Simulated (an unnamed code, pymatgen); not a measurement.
**Powder pattern of Sc3AlSn**

```cif
data_sample
_cell_length_a 5.02059
_cell_length_b 5.02059
_cell_length_c 5.02059
_cell_angle_alpha 90.0000
_cell_angle_beta 90.0000
_cell_angle_gamma 90.0000
_space_group_name_H-M_alt 'Pm-3m'
_space_group_IT_number 221
loop_
_space_group_symop_operation_xyz
  'x,y,z'
  '-x,-y,-z'
  '-y,x,z'
  'y,-x,-z'
  '-x,-y,z'
  'x,y,-z'
  'y,-x,z'
  '-y,x,-z'
  'x,-y,-z'
  '-x,y,z'
  '-y,-x,-z'
  'y,x,z'
  '-x,y,-z'
  'x,-y,z'
  'y,x,-z'
  '-y,-x,z'
  'z,x,y'
  '-z,-x,-y'
  'z,-y,x'
  '-z,y,-x'
  'z,-x,-y'
  '-z,x,y'
  'z,y,-x'
  '-z,-y,x'
  '-z,x,-y'
  'z,-x,y'
  '-z,-y,-x'
  'z,y,x'
  '-z,-x,y'
  'z,x,-y'
  '-z,y,x'
  'z,-y,-x'
  'y,z,x'
  '-y,-z,-x'
  'x,z,-y'
  '-x,-z,y'
  '-y,z,-x'
  'y,-z,x'
  '-x,z,y'
  'x,-z,-y'
  '-y,-z,x'
  'y,z,-x'
  '-x,-z,-y'
  'x,z,y'
  'y,-z,-x'
  '-y,z,x'
  'x,-z,y'
  '-x,z,-y'
loop_
_atom_site_label
_atom_site_type_symbol
_atom_site_fract_x
_atom_site_fract_y
_atom_site_fract_z
_atom_site_occupancy
  Sn1 Sn 0.000000 0.000000 0.000000 1
  Sc1 Sc 0.500000 0.500000 0.000000 1
  Al1 Al 0.500000 0.500000 0.500000 1
```

A made-up structure: cell and coordinates come from a PBEsol relaxation of a made-up starting structure.

Q: Which lines appear with X-rays of λ = 0.7293 Å between 1° and 40°, and how strong are they (lines of intensity 1 or more; no thermal factor)?

```
2θ (°)   d (Å)      I       hkl
 8.330  5.0206   10.0       100
11.791  3.5501   48.7       110
14.454  2.8986  100.0       111
16.705  2.5103   78.3       200
18.693  2.2453    6.8       210
20.496  2.0496   24.0       211
23.709  1.7750   57.0       220
25.171  1.6735    3.9  221, 300
26.556  1.5876   11.6       310
27.878  1.5138   44.3       311
29.145  1.4493   19.9       222
30.363  1.3925    1.8       320
31.538  1.3418   13.9       321
33.779  1.2551    9.2       400
34.851  1.2177    2.4  410, 322
35.895  1.1834    6.9  411, 330
36.914  1.1518   17.2       331
37.909  1.1226   24.4       420
38.882  1.0956    1.8       421
39.835  1.0704    3.3       332
```

The strongest lines are 111 at 14.45°, 200 at 16.70° and 220 at 23.71°. These are simulated lines (pymatgen; kinematic powder X-ray diffraction, neutral independent atoms without anomalous dispersion, Lorentz-polarisation factor of an unpolarised beam without monochromator). The library's third form-factor coefficient of Sn was corrected from 2.118 to 2.78.

Intensity goes as |F|² × multiplicity × Lorentz-polarisation factor, with F = Σ f exp(−B s²) × Σ exp 2πi(hx + ky + lz) over the elements, s = sin θ/λ (f in electrons):

| hkl | s (Å⁻¹) | Sn: f·T × phase sum | Sc: f·T × phase sum | Al: f·T × phase sum | abs F | m | LP | I |
| --- | --- | --- | --- | --- | --- | --- | --- | --- |
| 111 | 0.172 | 41.96 × (1.00) | 15.96 × (3.00) | 9.63 × (-1.00) | 80.2 | 8 | 123.4 | 100.0 |
| 222 | 0.345 | 32.51 × (1.00) | 11.42 × (3.00) | 7.39 × (1.00) | 74.2 | 8 | 28.8 | 19.9 |
| 110 | 0.141 | 43.88 × (1.00) | 16.96 × (-1.00) | 10.26 × (1.00) | 37.2 | 12 | 186.6 | 48.7 |

For 111, |F| is 81 % of what all atoms in phase would give; for 110 it is 35 %.

Run times and hardware (Sc3AlSn), all on 4 threads of Arm Neoverse V2, shared host:

| program | run | level | atoms | k-mesh | cutoff | wall time |
| --- | --- | --- | --- | --- | --- | --- |
| pymatgen | X-ray powder pattern | – | – | – | – | 1 s |
| unnamed code | cell relaxation | PBEsol | 5 | 6×6×6 | 420 eV | 5.8 s |

[Logs are printed without paths, hosts, clocks, repeated set-up lines and the standing remarks that a program may print on its own settings, such as how far it seeks lower states.]

[A formula made up here can match a known compound.]
